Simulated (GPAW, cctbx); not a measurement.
# ZnCr2As2: deformation density and structure factors from DFT

Question: by how much does bonding change the X-ray structure factors of ZnCr2As2, how firmly does DFT give the change, and what does a routine refinement make of it?

The cell comes from substitution in a known structure type and wasn't matched to any measured phase. All numbers below are calculated.

## Step 1: Relax the structure

The density hangs on the geometry, so cell and atoms are relaxed first, with the symmetry held. The cutoff is set higher than for the density because stress converges slowly with plane waves.

Settings: GPAW 26.7.0, PBE, 570 eV, 5×5×3 k-points (along the axes of the calculation cell), Fermi–Dirac width 0.1 eV, spin-polarised, BFGS to 0.03 eV/Å.

```text
cell
1.0
     4.113000000    0.000000000    0.000000000
    -2.056500000    3.561962486    0.000000000
     0.000000000    0.000000000    6.548000000
As Zn Cr
2 1 2
Direct
0.666666667 0.333333333 0.242400000
0.333333333 0.666666667 0.757600000
0.000000000 0.000000000 0.000000000
0.666666667 0.333333333 0.632600000
0.333333333 0.666666667 0.367400000
```

```console
$ OMP_NUM_THREADS=1 mpirun -n 4 gpaw python run.py > gpaw.log
```

```text
BFGS:    0      -28.415256        0.308788
BFGS:    1      -28.418823        0.307859
BFGS:    2      -28.456341        0.288107
BFGS:    3      -28.460884        0.277871
...
BFGS:   25      -28.976874        0.031690
BFGS:   26      -28.973361        0.106061
BFGS:   27      -28.977559        0.024677
cell  4.4123 4.4123 5.0740  90.00 90.00 120.00
volume 85.549 A^3, largest force 0.010 eV/A, largest stress 0.23 GPa
```

The cell moved far, while the k-mesh and basis were chosen for the start, so the final shape may be somewhat biased.

After 27 steps the volume has changed by -10.8 % and the energy by -0.562 eV; the largest stress left is 0.23 GPa. It took 12 min on 4 cores of Arm Neoverse N1 (shared host), peak memory 1.4 GiB.

Relaxed structure: P-3m1 (no. 164), a = 4.4123 Å, b = 4.4123 Å, c = 5.0740 Å, α = 90.00°, β = 90.00°, γ = 120.00°.

```
atom  mult.    x    y       z
 As1      2  2/3  1/3  0.3025
 Zn1      1    0    0       0
 Cr1      2  2/3  1/3  0.8058
```

## Step 2: The all-electron density

X-rays see the whole electron density, so the PAW density is rebuilt with its core regions. Subtracting spherical free atoms from the same code cancels the cores and leaves the deformation density Δρ, the part due to bonding.

Settings: PBE, 450 eV, 6×6×5 k-points (along the axes of the calculation cell), Fermi–Dirac width 0.1 eV, spin-polarised; primitive cell of 5 atoms.

```console
$ OMP_NUM_THREADS=1 mpirun -n 4 gpaw python run.py > gpaw.log
```

```text
|iter:   1|       0s |  -31.641614 | +0.24 |       |  +5.9753|
|iter:   2|       3s |  -29.906452 | -1.36 | -0.68 |  +5.9430|
|iter:   3|       6s |  -28.769672 | -1.12 | -0.81 |  +5.8655|
...
|iter:  12|      31s |  -28.904039c| -6.59 | -4.06c|  +5.8968|
|iter:  13|      34s |  -28.904038c| -7.36 | -4.65c|  +5.8966|
|iter:  14|      36s |  -28.904038c| -7.64c| -5.13c|  +5.8966|
```

```text
grid (48, 48, 50)  electrons 144.000  moved by bonding 1.007 e
deformation density beyond 0.5 A of the nuclei: max 0.095, min -0.248 e/A^3
atom        x       y       z   Voronoi charge  moment
As1    0.6667  0.3333  0.3025     -0.157      -0.12
As2    0.3333  0.6667  0.6975     -0.157      -0.12
Zn3    0.0000  0.0000  0.0000      0.148      -0.01
Cr4    0.6667  0.3333  0.8058      0.083       2.74
Cr5    0.3333  0.6667  0.1942      0.083       2.74
mean inner potential of superposed free atoms 19.308 V
total magnetic moment 5.897 muB
```

Deformation density in a plane through the shortest contact of the As atom at the origin, in 0.01 e/Å³ (clipped at ±99); x from -1.6 to 4.1 Å, y from 2.4 down to -2.4 Å:

```text
 -3   6   8   2 -14   .   . -21  -3   5   2  -5   .   .   4   9
 -2   3   5   1  -4 -10  -6  -4  -1   4   3  -2  -4  -3   2   5
  2   2   2   2   3   2   0  -1   1   3   5   6   4   2   2   2
  3   2   2   3   6   7   5   3   2   2   3   5   6   4   2   2
  2   3   2   1   1   3   4   4   2  -1  -3  -3   0   1   3   3
  0   6   5  -1   .  -5  -1   4   2  -5   3   .  -9  -2   5   6
  0   8   8  -2   .   .  -3   5   2 -13   .   . -34  -5   7   9
  0   6   5  -2   .  -5  -1   4   2  -6  -7   .  -5  -2   5   6
  0   2   0  -3  -4  -2   2   4   2  -1  -4  -4  -2  -1   1   1
 -1  -1  -1  -2  -1   1   2   3   2   2   1   0   0  -1  -1  -1
 -1  -1  -1  -1  -1   0   1  -1  -2  -1   1   0   0  -1  -1  -1
 -1  -1  -1  -1  -1  -1  -3  -5  -6  -6  -4  -2  -1  -1  -1  -1
 -1  -1  -1  -1  -2  -3  -5  -3   .   .  -5  -4  -2  -1  -1  -1
```

Atoms in or within 0.15 Å of the plane: As (0.0, 0.0), Cr (2.5, 0.0) Å. Dots mark points within about 0.45 Å of a nucleus; large values next to them are atomic features.

As gains most (-0.16 e) and Zn loses most (+0.15 e), as electronegativity suggests. Such charges fall far short of formal ones, since overlapping free atoms already put density on their neighbours. Along the shortest contact from the As atom at the map's origin, As–Cr at 2.52 Å, Δρ is +0.05 e/Å³ at the midpoint and highest, +0.05, 1.13 Å from As (points within 0.5 Å of a nucleus left out): little piles up between the atoms. At the midpoints of other shortest contacts it is +0.01 (Zn–Cr, 2.73 Å), +0.02 (As–Zn, 2.97 Å), +0.02 (Cr–Cr, 3.22 Å) and +0.02 (As–As, 3.24 Å) e/Å³. Point values carry grid noise of about 0.01 e/Å³. The cell's moment is 5.90 μB; the largest inside an atomic sphere is 2.74 μB. The run needed 14 iterations, 48 s.

## Step 3: From the density to structure factors

The Fourier components of Δρ, added to those of the free atoms, give the static X-ray structure factors; the Mott–Bethe relation turns them into the Fourier components V of the potential that fast electrons feel.

```text
static structure factors of the conventional cell: F in electrons, V (Mott-Bethe) in volts
   h  k  l      d  |F| table  |F| free   |F| DFT   change   |V| free  |V| DFT  change %
   0  0  1  5.0740    23.213    23.206    23.191   -0.015     2.647    2.668      0.8
   1  0  0  3.8212    23.017    22.937    23.146    0.209     3.179    3.015     -5.1
   1  0  1  3.0524    41.493    41.728    41.992    0.264     2.871    2.739     -4.6
   1  0 -1  3.0524    14.232    14.040    13.774   -0.265     1.676    1.808      7.9
   0  0  2  2.5370    45.312    45.232    45.011   -0.221     4.690    4.766      1.6
   1  1  0  2.2061   108.457   108.137   107.637   -0.500     9.352    9.482      1.4
   1  0  2  2.1136    10.215    10.132    10.205    0.072     0.585    0.567     -3.0
   1  0 -2  2.1136   101.007   100.689   100.196   -0.493     8.513    8.631      1.4
   1  1  1  2.0232    18.176    18.004    17.772   -0.232     1.562    1.613      3.3
   2  0  0  1.9106    18.096    18.129    17.885   -0.244     1.735    1.783      2.8
   2  0  1  1.7880    10.684    10.535    10.377   -0.158     1.175    1.202      2.3
   2  0 -1  1.7880    36.627    36.503    36.579    0.076     1.880    1.867     -0.7
   0  0  3  1.6913    32.889    32.729    32.611   -0.118     1.644    1.662      1.1
   1  1  2  1.6648    38.050    38.050    37.779   -0.272     3.086    3.126      1.3
```

The largest X-ray change is -0.50 e on 110, 0.5 % of |F|. For electrons V goes as (Z − F)/g², so a change of F counts against Z − F, which is small at low angle and wherever the atoms' terms cancel: |V| of 1 0 -1 moves by +7.9 % (1.68 to 1.81 V) against -1.9 % in |F|. The last three rows still change by up to 0.27 e; the table stops while the angles are still low. The tabulated Hartree–Fock atoms differ from the free DFT atoms by up to 0.32 e, so the choice of reference atom matters too.

## Step 4: Which functional?

The same geometry is run with other functionals, to see whether the bonding signal is larger than the spread between approximations. Free atoms are LDA for LDA and PBE otherwise. Any other changed setting is in the row's label.

| run | ΔF 110 (e) | ΔF 1 0 -2 (e) | ΔF 1 0 -1 (e) | q(As) (e) | moved (e) | time |
| --- | --- | --- | --- | --- | --- | --- |
| PBE | -0.500 | -0.493 | -0.265 | -0.157 | 1.007 | 48 s |
| LDA | -0.504 | -0.500 | -0.262 | -0.142 | 0.990 | 57 s |
| revPBE | -0.495 | -0.488 | -0.264 | -0.163 | 1.018 | 46 s |

At the base's settings ΔF(110) spans -0.504 to -0.495 e, a spread of 2 % of the PBE value; over the three listed reflections the spread is at most 2 %, so sign and size hold across the functionals. Times are from shared hosts.

## Step 5: What a spherical-atom refinement makes of it

Routine crystallography fits spherical atoms. To see the bias, intensities are simulated from tabulated atoms plus the DFT change ΔF, so that bonding alone can misfit (3922 reflections of the full sphere, merged to the counts below, to 0.45 Å, 0.5 % proportional noise plus counting noise, assumed isotropic U as listed, Δρ smeared by the mean U) and refined with cctbx over different ranges.

| range | data | R1 | GooF | U As1 (true 0.0054) | U Zn1 (true 0.0056) | U Cr1 (true 0.0061) | largest shift (Å) | Δρ max, min (e/Å³) |
| --- | --- | --- | --- | --- | --- | --- | --- | --- |
| all data | 407 | 0.0048 | 1.03 | 0.0054 | 0.0056 | 0.0061 | 0.0001 | 0.21, -0.30 |
| low resolution, d > 0.84 | 71 | 0.0035 | 1.30 | 0.0052 | 0.0055 | 0.0059 | 0.0001 | 0.09, -0.09 |
| high order, d < 0.75 | 308 | 0.0057 | 0.96 | 0.0054 | 0.0056 | 0.0061 | 0.0000 | 0.17, -0.23 |
| occupancies free, d > 0.7 | 121 | 0.0036 | 1.14 | 0.0054 | 0.0055 | 0.0059 | 0.0002 | 0.14, -0.13 |

With all data GooF is 1.03, so at this noise the bonding hardly shows; the top residual peak, near noise level, lies 0.89 Å from As and 1.63 Å from Cr. No U is off by more than 3 s.u. at low resolution. With As1 held at 1 and the scale free, the other occupancies refine to Zn1 0.997(0.001) and Cr1 0.995(0.001), on sites that are all full: they absorb part of the misfit, and only ratios to the fixed site mean anything.

## Step 6: Answer

Bonding moves 1.01 e in the primitive cell of ZnCr2As2 and changes the structure factors of the conventional cell in the table above by at most 0.50 e (110, 0.5 %), and among reflections above 2 % of the strongest by up to 1.9 % (1 0 -1). The shortest bond, As–Cr, has Δρ = +0.05 e/Å³ at its midpoint. At the base's settings ΔF(110) spans -0.504 to -0.495 e, a spread of 2 % of the PBE value; over the three listed reflections the spread is at most 2 %, so sign and size hold across the functionals. With all data GooF is 1.03, so at this noise the bonding hardly shows. Limits: static density, frozen cores, no spin–orbit coupling; a ferromagnetic start is the only order tried, and the real ground state may be antiferromagnetic or insulating.

[Outputs are excerpts: Python notices, other lines and further rows are left out; steps that failed or that the build refused (PBEsol, TPSS) are not shown.]

[Logs are printed without paths, hosts, clocks, repeated set-up lines and the standing remarks that a program may print on its own settings, such as how far it seeks lower states.]
